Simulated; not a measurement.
**How settings change the result for twisted h-SiC/h-AlN monolayer on bilayer, 46.83° (114 atoms)**

One fixed geometry of twisted h-SiC/h-AlN monolayer on bilayer, 46.83° (114 atoms) is solved on a ladder of settings. A setting counts as converged where the r.m.s. difference of forces stays under 1 % of the r.m.s. force.

Program: an electronic-structure code. Level of theory: Kohn-Sham DFT, PBE+D3(BJ), PAW (set soft_2), plane waves. Results are calculated unless marked as measured.

Most raw output is cut from this account.

## 1. The structure

The cell holds 114 atoms: 38 Si, 38 C, 19 Al and 19 N. Cell: a = 13.578 Å, b = 13.578 Å, c = 18.580 Å, α = 90.0°, β = 90.0°, γ = 120.0°. It derives from SiC and AlN. h-SiC (a = 3.1 Å) under h-AlN (a = 3.13 Å), monolayer on bilayer, commensurate cell of 19 unit cells a layer, twist 46.83 deg, both strained to the mean lattice constant; facing planes 3.19, 3.39 Å apart; 12 Å of vacuum; layers as built, displaced by a Gaussian of 0.01 Å. Regions: layer 1, 38 atoms (19 Si and 19 C); layer 2, 38 atoms (19 Si and 19 C); layer 3, 38 atoms (19 Al and 19 N). Vacuum lies along c.

Before any run, some limits are plain. Beside vacuum, support functions can miss their usual error bounds without a warning. Only the Γ point is sampled, in a cell whose shortest periodic width is 12 Å.

## 2. Plane-wave single point

This run is the reference for what follows, at a cutoff of 420 eV.

input.yaml

```yaml
crystal:
  lattice:
    - [13.578, 0.0, 0.0]
    - [-6.789, 11.75889, 0.0]
    - [0.0, 0.0, 18.58]
  atoms:
    - { symbol: Si, position: [0.17627, 0.77215, 0.32384] }
    - { symbol: C, position: [0.1922, 0.64884, 0.32337] }
    - { symbol: Si, position: [0.28126, 0.03567, 0.32338] }
    - { symbol: C, position: [0.29895, 0.91187, 0.32316] }
    - { symbol: Si, position: [0.12298, 0.14044, 0.32304] }
    - { symbol: C, position: [0.14028, 0.01714, 0.32249] }
    - { symbol: Si, position: [0.22764, 0.4031, 0.32355] }
    - { symbol: C, position: [0.24421, 0.28159, 0.32172] }
    - { symbol: Si, position: [0.33462, 0.66778, 0.3224] }
    - { symbol: C, position: [0.35167, 0.54485, 0.3227] }
    - { symbol: Si, position: [0.43996, 0.93049, 0.3229] }
    - { symbol: C, position: [0.4553, 0.80679, 0.32347] }
    - { symbol: Si, position: [0.38645, 0.29806, 0.32223] }
    - { symbol: C, position: [0.40558, 0.17666, 0.32327] }
    - { symbol: Si, position: [0.49162, 0.56002, 0.32385] }
    - { symbol: C, position: [0.50829, 0.43832, 0.3234] }
    - { symbol: Si, position: [0.59615, 0.82448, 0.32184] }
    - { symbol: C, position: [0.61397, 0.70218, 0.32336] }
    - { symbol: Si, position: [0.70217, 0.08843, 0.32214] }
    - { symbol: C, position: [0.71962, 0.96524, 0.32204] }
    - { symbol: Si, position: [0.5435, 0.19388, 0.32217] }
    - { symbol: C, position: [0.56136, 0.07014, 0.32387] }
    - { symbol: Si, position: [0.64857, 0.45462, 0.32302] }
    - { symbol: C, position: [0.66586, 0.33329, 0.32353] }
    - { symbol: Si, position: [0.75393, 0.71864, 0.32266] }
    - { symbol: C, position: [0.77116, 0.59606, 0.3224] }
    - { symbol: Si, position: [0.86077, 0.98318, 0.32354] }
    - { symbol: C, position: [0.87775, 0.86001, 0.32245] }
    - { symbol: Si, position: [0.8066, 0.35013, 0.3222] }
    - { symbol: C, position: [0.82345, 0.22833, 0.32322] }
    - { symbol: Si, position: [0.91204, 0.61486, 0.32271] }
    - { symbol: C, position: [0.92988, 0.49114, 0.32374] }
    - { symbol: Si, position: [0.01636, 0.87586, 0.32215] }
    - { symbol: C, position: [0.0339, 0.75435, 0.32365] }
    - { symbol: Si, position: [0.96621, 0.24666, 0.32252] }
    - { symbol: C, position: [0.98199, 0.12251, 0.32176] }
    - { symbol: Si, position: [0.07028, 0.50889, 0.32299] }
    - { symbol: C, position: [0.08825, 0.38729, 0.3229] }
    - { symbol: Si, position: [0.2975, 0.91173, 0.49549] }
    - { symbol: C, position: [0.31614, 0.78917, 0.49423] }
    - { symbol: Si, position: [0.4031, 0.17589, 0.49454] }
    - { symbol: C, position: [0.42108, 0.05384, 0.49484] }
    - { symbol: Si, position: [0.24503, 0.27987, 0.49533] }
    - { symbol: C, position: [0.26266, 0.156, 0.49467] }
    - { symbol: Si, position: [0.35014, 0.54329, 0.4951] }
    - { symbol: C, position: [0.36775, 0.42164, 0.49428] }
    - { symbol: Si, position: [0.45671, 0.80803, 0.49428] }
    - { symbol: C, position: [0.47329, 0.68271, 0.49428] }
    - { symbol: Si, position: [0.56116, 0.06983, 0.49439] }
    - { symbol: C, position: [0.57825, 0.94717, 0.49442] }
    - { symbol: Si, position: [0.50658, 0.43749, 0.49423] }
    - { symbol: C, position: [0.52688, 0.31477, 0.4935] }
    - { symbol: Si, position: [0.61353, 0.70209, 0.4944] }
    - { symbol: C, position: [0.63158, 0.57947, 0.49614] }
    - { symbol: Si, position: [0.72, 0.96564, 0.4948] }
    - { symbol: C, position: [0.73682, 0.84297, 0.49459] }
    - { symbol: Si, position: [0.82455, 0.22732, 0.49402] }
    - { symbol: C, position: [0.84234, 0.10637, 0.49509] }
    - { symbol: Si, position: [0.66622, 0.33376, 0.49423] }
    - { symbol: C, position: [0.68374, 0.20972, 0.49371] }
    - { symbol: Si, position: [0.77123, 0.59629, 0.49422] }
    - { symbol: C, position: [0.78958, 0.47326, 0.49399] }
    - { symbol: Si, position: [0.87649, 0.8589, 0.49557] }
    - { symbol: C, position: [0.89373, 0.73581, 0.4944] }
    - { symbol: Si, position: [0.98184, 0.12315, 0.49434] }
    - { symbol: C, position: [0.00079, 0.0009, 0.49436] }
    - { symbol: Si, position: [0.92812, 0.48998, 0.49502] }
    - { symbol: C, position: [0.94653, 0.36915, 0.49545] }
    - { symbol: Si, position: [0.03543, 0.75384, 0.49451] }
    - { symbol: C, position: [0.05352, 0.63229, 0.49374] }
    - { symbol: Si, position: [0.14234, 0.01811, 0.4949] }
    - { symbol: C, position: [0.1574, 0.89285, 0.49512] }
    - { symbol: Si, position: [0.08714, 0.38617, 0.49381] }
    - { symbol: C, position: [0.10424, 0.26165, 0.49464] }
    - { symbol: Si, position: [0.19203, 0.64844, 0.49535] }
    - { symbol: C, position: [0.20982, 0.52551, 0.4943] }
    - { symbol: Al, position: [0.75563, 0.03379, 0.67646] }
    - { symbol: "N", position: [0.77276, 0.17541, 0.6773] }
    [... 30 atom lines left out ...]
    - { symbol: Al, position: [0.07062, 0.5626, 0.67719] }
    - { symbol: "N", position: [0.08738, 0.7023, 0.67701] }
    - { symbol: Al, position: [0.91183, 0.29733, 0.67768] }
    - { symbol: "N", position: [0.92881, 0.43775, 0.67627] }
    - { symbol: Al, position: [0.96478, 0.7187, 0.67717] }
    - { symbol: "N", position: [0.98306, 0.85978, 0.67701] }
kpoints:
  mp_grid: { grid: [1, 1, 1] }
hamiltonian:
  xc: pbe
  dispersion: d3bj
scf:
  occupations: { method: gaussian, width: 0.025 }
output:
  forces: true
  populations: true
  dos:
    method: { smearing: { sigma: 0.15 } }
    de: 0.1
    projected:
      site_lists:
        Al: [Al]
        C: [C]
        "N": ["N"]
        Si: [Si]
        layer_1: [0, 1, 2, 3, 4, 5, 6, 7, 8, 9, 10, 11, 12, 13, 14, 15, 16, 17, 18, 19, 20, 21, 22, 23, 24, 25, 26, 27, 28, 29, 30, 31, 32, 33, 34, 35, 36, 37]
        layer_2: [38, 39, 40, 41, 42, 43, 44, 45, 46, 47, 48, 49, 50, 51, 52, 53, 54, 55, 56, 57, 58, 59, 60, 61, 62, 63, 64, 65, 66, 67, 68, 69, 70, 71, 72, 73, 74, 75]
        layer_3: [76, 77, 78, 79, 80, 81, 82, 83, 84, 85, 86, 87, 88, 89, 90, 91, 92, 93, 94, 95, 96, 97, 98, 99, 100, 101, 102, 103, 104, 105, 106, 107, 108, 109, 110, 111, 112, 113]
  eigenvalues: true
  write_density: true
  write_potential: true
  volumetric_format: npy
  elf: true
```

On the command line:

```bash
> dft run input.yaml --threads 8 --pin off --max-ram 15872MiB --backend cpu --events-out ev --progress --plain --runs-dir out
```

It took 26 s on 8 threads of Arm Neoverse V2, shared host; peak memory 3.3 GiB; 3.3 min of CPU time.

The program notes that the exchange-correlation potential is rough where the density is thin.

Read from the output:

```yaml
free_energy: -51235.7086 eV
free_energy_per_atom: -449.4360 eV/atom
scf_cycles: 9
r_m_s_force_component: 0.3231 eV/Å
longest_force: 1.069 eV/Å
fermi_energy: 1.774 eV
spacing_of_highest_filled_and_lowest_empty_level: 2.353 eV
spilling_of_the_projection: 0.01115
```

The r.m.s. force component of 0.32 eV/Å sets the scale for the differences below.

## 3. Functional r2SCAN+D3(BJ) (500 eV)

The meta-GGA r2SCAN uses the kinetic energy density as well as the density and its gradient. Besides, the parameters of the dispersion term change with the functional and the cutoff goes from 420 to 500 eV.

This step: Kohn-Sham DFT, r2SCAN+D3(BJ), PAW (set soft_2), plane waves.

input.yaml, as its differences from that of step 2:

```diff
@@ -10,3 +10,3 @@
 hamiltonian:
-  xc: pbe
+  xc: r2scan
   dispersion: d3bj
@@ -30,5 +30 @@
   eigenvalues: true
-  write_density: true
-  write_potential: true
-  volumetric_format: npy
-  elf: true
```

Run time: 60 s. Hardware: 8 threads; peak memory 7.9 GiB; 7.6 min of CPU time.

Notices of the run: dispersion damping borrowed.

Forces differ from the reference by 36 meV/Å r.m.s., 11 % of their size; the gap by +0.30 eV. It took 60 s and 9 cycles; the reference's time can't be set against it, since the two runs asked for unlike analyses.

## 4. Support functions medium

The cell is solved in localised support functions.

This step: Kohn-Sham DFT, PBE+D3(BJ), PAW (set soft_2), localised support functions (medium).

input.yaml, as its differences from that of step 3:

```diff
@@ -10,3 +10,3 @@
 hamiltonian:
-  xc: r2scan
+  xc: pbe
   dispersion: d3bj
@@ -14,2 +14,5 @@
   occupations: { method: gaussian, width: 0.025 }
+  eigensolver: { kind: { support_functions: { accuracy: medium } } }
+  mixing: { beta: 0.4 }
+  max_iter: 150
 output:
@@ -18,3 +21,3 @@
   dos:
-    method: { smearing: { sigma: 0.15 } }
+    method: { smearing: { sigma: 0.1 } }
     de: 0.1
```

The job ended after 2.7 min (8 threads; peak memory 5.8 GiB; 21 min of CPU time).

The program notes that the band table was not solved further than the SCF left it and it switched symmetry off.

Keys that differ from the reference: support_functions.accuracy = "medium", scf.max_iter = 150 and scf.mixing.beta = 0.4.

Forces differ from the reference by 0.23 meV/Å r.m.s., 0.071 % of their size, well within a tolerance of 1 %; the energy by -2.2 meV/atom. It took 2.7 min and 15 cycles; the reference's time can't be set against it, since the two runs asked for unlike analyses.

## 5. RPW86 exchange with PBE correlation+rVV10

The model changes to rPW86 exchange with PBE correlation+rVV10: the semilocal functional is swapped along with the treatment of dispersion, so the differences belong to both.

This step: Kohn-Sham DFT, rPW86 exchange with PBE correlation+rVV10, PAW (set soft_2), plane waves.

input.yaml, as its differences from that of step 4:

```diff
@@ -10,9 +10,6 @@
 hamiltonian:
-  xc: pbe
-  dispersion: d3bj
+  xc: { exchange: rpw86, correlation: pbe }
+  dispersion: rvv10
 scf:
   occupations: { method: gaussian, width: 0.025 }
-  eigensolver: { kind: { support_functions: { accuracy: medium } } }
-  mixing: { beta: 0.4 }
-  max_iter: 150
 output:
@@ -21,3 +18,3 @@
   dos:
-    method: { smearing: { sigma: 0.1 } }
+    method: { smearing: { sigma: 0.15 } }
     de: 0.1
```

Run time: 39 s. Hardware: 8 threads; peak memory 4.5 GiB.

Keys that differ from the reference: hamiltonian.dispersion = "rvv10", hamiltonian.xc removed, hamiltonian.xc.correlation = "pbe" and hamiltonian.xc.exchange = "rpw86".

Forces differ from the reference by 63 meV/Å r.m.s., 19 % of their size; the gap by +0.0085 eV. It took 39 s and 9 cycles; the reference's time can't be set against it, since the two runs asked for unlike analyses.

## 6. Isolated slab (cell lengthened by the program)

Periodic images along the normal couple through the vacuum; this run cuts them off.

This step: Kohn-Sham DFT, PBE+D3(BJ), PAW (set soft_2), plane waves.

input.yaml, as its differences from that of step 5:

```diff
@@ -7,2 +7,3 @@
     [... the 114 atom lines of step 2 ...]
+  periodic: [true, true, false]
 kpoints:
@@ -10,4 +11,4 @@
 hamiltonian:
-  xc: { exchange: rpw86, correlation: pbe }
-  dispersion: rvv10
+  xc: pbe
+  dispersion: d3bj
 scf:
@@ -16,3 +17,3 @@
   forces: true
-  populations: true
+  populations: intrinsic
   dos:
@@ -30 +31,4 @@
   eigenvalues: true
+  write_density: true
+  write_potential: true
+  volumetric_format: npy
```

The job ended after 59 s (8 threads; peak memory 6.2 GiB).

The program notes that it set the height of the cell itself.

Forces differ from the reference by 7.5 meV/Å r.m.s., 2.3 % of their size; the energy by +0.79 meV/atom and the gap by -0.028 eV. It took 59 s and 9 cycles; the reference's time can't be set against it, since the two runs asked for unlike analyses.

Read from the output:

```
free energy                                      : -51235.6189 eV
free energy per atom                             : -449.4353 eV/atom
SCF cycles                                       : 9
r.m.s. force component                           : 0.3226 eV/Å
longest force                                    : 1.069 eV/Å
Fermi energy                                     : -3.769 eV
gap (highest filled to lowest empty level) : 2.325 eV
potential 4.5 Å over the upper face              : 3.999 eV
potential 4.5 Å under the lower face             : 3.539 eV
```

Length of the force by element:

| element | coordination | atoms | mean length of the force (eV/Å) | spread | least | most |
| --- | --- | --- | --- | --- | --- | --- |
| Al | all | 19 | 0.485 | 0.192 | 0.0896 | 0.860 |
| C | all | 38 | 0.523 | 0.252 | 0.101 | 1.07 |
| N | all | 19 | 0.512 | 0.197 | 0.154 | 0.956 |
| Si | all | 38 | 0.515 | 0.219 | 0.126 | 1.07 |

Intrinsic-atomic-orbital charges by element:

| element | coordination | atoms | mean charge (e) | spread | least | most |
| --- | --- | --- | --- | --- | --- | --- |
| Al | all | 19 | 1.14 | 0.0039 | 1.13 | 1.14 |
| C | all | 38 | -1.06 | 0.0083 | -1.08 | -1.04 |
| N | all | 19 | -1.15 | 0.0037 | -1.16 | -1.15 |
| Si | all | 38 | 1.06 | 0.0148 | 1.03 | 1.09 |

By region:

| region | atoms | mean length of the force (eV/Å) | net charge (e) |
| --- | --- | --- | --- |
| layer 1 | 38 | 0.51 | 0.47 |
| layer 2 | 38 | 0.528 | -0.14 |
| layer 3 | 38 | 0.498 | -0.33 |

Density of states as counts of states in windows of 1 eV (from the Fermi level), total and the larger projections:

| from (eV) | to (eV) | total | layer 1 | C p | layer 2 | layer 3 | Si p | N p |
| --- | --- | --- | --- | --- | --- | --- | --- | --- |
| -10 | -9 | 0.0 | 0.0 | 0.0 | 0.0 | 0.0 | 0.0 | 0.0 |
| -9 | -8 | 43.9 | 23.6 | 22.0 | 20.0 | 0.1 | 5.9 | 0.0 |
| -8 | -7 | 4.1 | 0.3 | 2.1 | 3.7 | 0.0 | 0.6 | 0.0 |
| -7 | -6 | 14.2 | 11.9 | 7.6 | 1.7 | 0.5 | 5.2 | 0.3 |
| -6 | -5 | 68.1 | 18.5 | 24.7 | 25.2 | 23.9 | 12.9 | 16.2 |
| -5 | -4 | 40.0 | 18.1 | 19.1 | 10.9 | 10.6 | 8.8 | 7.8 |
| -4 | -3 | 64.6 | 19.1 | 29.2 | 24.8 | 20.0 | 14.0 | 14.3 |
| -3 | -2 | 70.5 | 14.9 | 21.9 | 14.7 | 39.7 | 7.7 | 33.3 |
| -2 | -1 | 36.0 | 5.7 | 15.0 | 11.5 | 17.7 | 2.1 | 16.4 |
| -1 | 0 | 0.7 | 0.1 | 0.3 | 0.3 | 0.3 | 0.0 | 0.3 |
| 0 | 1 | 0.2 | 0.1 | 0.0 | 0.0 | 0.0 | 0.1 | 0.0 |
| 1 | 2 | 33.7 | 18.0 | 5.5 | 10.9 | 1.9 | 22.0 | 0.4 |
| 2 | 3 | 43.4 | 16.6 | 5.8 | 13.8 | 4.2 | 13.6 | 0.7 |
| 3 | 4 | 29.7 | 5.7 | 3.5 | 9.5 | 6.5 | 4.8 | 1.2 |

Between -16 and -10 eV lie 114 more states.

The levels nearest the highest filled one (over half full), pooled over k-points and spins:

| level less the highest filled one (eV) | occupation |
| --- | --- |
| -0.107 | 2 |
| -0.0955 | 2 |
| -0.0664 | 2 |
| -0.0616 | 2 |
| -0.018 | 2 |
| 0 | 2 |
| 2.33 | 0 |
| 2.34 | 0 |
| 2.34 | 0 |
| 2.35 | 0 |
| 2.38 | 0 |
| 2.40 | 0 |

Planar average of the electrostatic potential energy along the normal, with the Fermi level as zero, after a running mean with a triangular window 4 Å wide at its base:

| height (Å) | potential energy (eV) |
| --- | --- |
| 0.0 | 3.54 |
| 1.0 | 3.54 |
| 2.1 | 3.53 |
| 3.1 | 3.37 |
| 4.1 | 1.01 |
| 5.3 | -6.37 |
| 6.4 | -7.97 |
| 7.4 | -4.23 |
| 8.4 | -6.13 |
| 9.5 | -7.76 |
| 10.5 | -2.82 |
| 11.6 | -2.15 |
| 12.6 | -4.51 |
| 13.6 | -1.29 |
| 14.8 | 3.18 |
| 15.9 | 3.95 |
| 16.9 | 4.00 |
| 17.9 | 4.00 |
| 19.0 | 4.00 |
| 20.0 | 4.00 |
| 21.0 | 4.00 |
| 22.1 | 4.00 |
| 23.3 | 4.00 |
| 24.3 | 4.00 |
| 25.3 | 4.00 |
| 26.4 | 3.97 |
| 27.4 | 3.84 |
| 28.5 | 3.66 |
| 29.5 | 3.55 |
| 30.5 | 3.54 |
| 31.6 | 3.54 |
| 32.8 | 3.54 |
| 33.8 | 3.54 |
| 34.8 | 3.54 |
| 35.9 | 3.54 |
| 36.9 | 3.54 |

## 7. Cutoff 200 eV

The basis is cut, and this run measures the price in accuracy. It goes from 420 to 200 eV.

input.yaml, as its differences from that of step 6:

```diff
@@ -7,3 +7,2 @@
     [... the 114 atom lines of step 2 ...]
-  periodic: [true, true, false]
 kpoints:
@@ -19,3 +18,3 @@
   dos:
-    method: { smearing: { sigma: 0.15 } }
+    method: { smearing: { sigma: 0.08 } }
     de: 0.1
@@ -31,4 +30,3 @@
   eigenvalues: true
-  write_density: true
-  write_potential: true
-  volumetric_format: npy
+basis:
+  ecutwfc: "200 eV"
```

The job ended after 12 s (8 threads; peak memory 1.3 GiB).

The program notes that the cutoff lies under the one recommended for these potentials.

Forces differ from the reference by 33 meV/Å r.m.s., 10 % of their size, far over a tolerance of 1 %; the energy by +1178 meV/atom and the gap by -0.086 eV. The setting is coarser than the default on purpose.

## 8. Cutoff 350 eV

The basis is cut, and this run measures the price in accuracy. It goes from 420 to 350 eV.

input.yaml, as its differences from that of step 7:

```diff
@@ -16,5 +16,5 @@
   forces: true
-  populations: intrinsic
+  populations: true
   dos:
-    method: { smearing: { sigma: 0.08 } }
+    method: { smearing: { sigma: 0.1 } }
     de: 0.1
@@ -31,2 +31,2 @@
 basis:
-  ecutwfc: "200 eV"
+  ecutwfc: "350 eV"
```

The job ended after 21 s (8 threads; peak memory 2.7 GiB; 2.5 min of CPU time).

Forces differ from the reference by 1.8 meV/Å r.m.s., 0.56 % of their size, within a tolerance of 1 %; the energy by +20 meV/atom.

## 9. Own harder PAW set (900 eV)

Another set of potentials is tried, to see how much of the result hangs on them. The valence count goes from 456 to 608 electrons, so the frozen core changes too. Besides, the cutoff goes from 420 to 900 eV.

This step: Kohn-Sham DFT, PBE+D3(BJ), PAW (dft set), plane waves.

input.yaml, as its differences from that of step 8:

```diff
@@ -12,2 +12,3 @@
   dispersion: d3bj
+  pseudopotentials: { kind: paw, source: dft }
 scf:
@@ -30,3 +31 @@
   eigenvalues: true
-basis:
-  ecutwfc: "350 eV"
```

The job ended after 1.9 min (8 threads; peak memory 10 GiB).

Keys that differ from the reference: hamiltonian.pseudopotentials.kind = "paw" and hamiltonian.pseudopotentials.source = "dft".

Forces differ from the reference by 0.77 meV/Å r.m.s., 0.24 % of their size. It took 1.9 min and 12 cycles; the reference's time can't be set against it, since the two runs asked for unlike analyses.

## 10. Functional revPBE+D3(BJ)

This functional strengthens the gradient correction of exchange, which tends to weaken binding against PBE. Besides, the parameters of the dispersion term change with the functional.

This step: Kohn-Sham DFT, revPBE+D3(BJ), PAW (set soft_2), plane waves.

input.yaml, as its differences from that of step 9:

```diff
@@ -10,5 +10,4 @@
 hamiltonian:
-  xc: pbe
+  xc: revpbe
   dispersion: d3bj
-  pseudopotentials: { kind: paw, source: dft }
 scf:
@@ -19,3 +18,3 @@
   dos:
-    method: { smearing: { sigma: 0.1 } }
+    method: { smearing: { sigma: 0.15 } }
     de: 0.1
```

Elapsed: 25 s, on 8 threads; peak memory 3.3 GiB.

Forces differ from the reference by 31 meV/Å r.m.s., 9.5 % of their size; the gap by +0.015 eV.

(Continued in part 2 of 2.)

[Logs are printed without paths, hosts, clocks, repeated set-up lines and the standing remarks that a program may print on its own settings, such as how far it seeks lower states.]

[Hosts, paths, dates, database ids (printed as entryN), source tags and the programs' standing remarks are cut or masked in the printed files.]
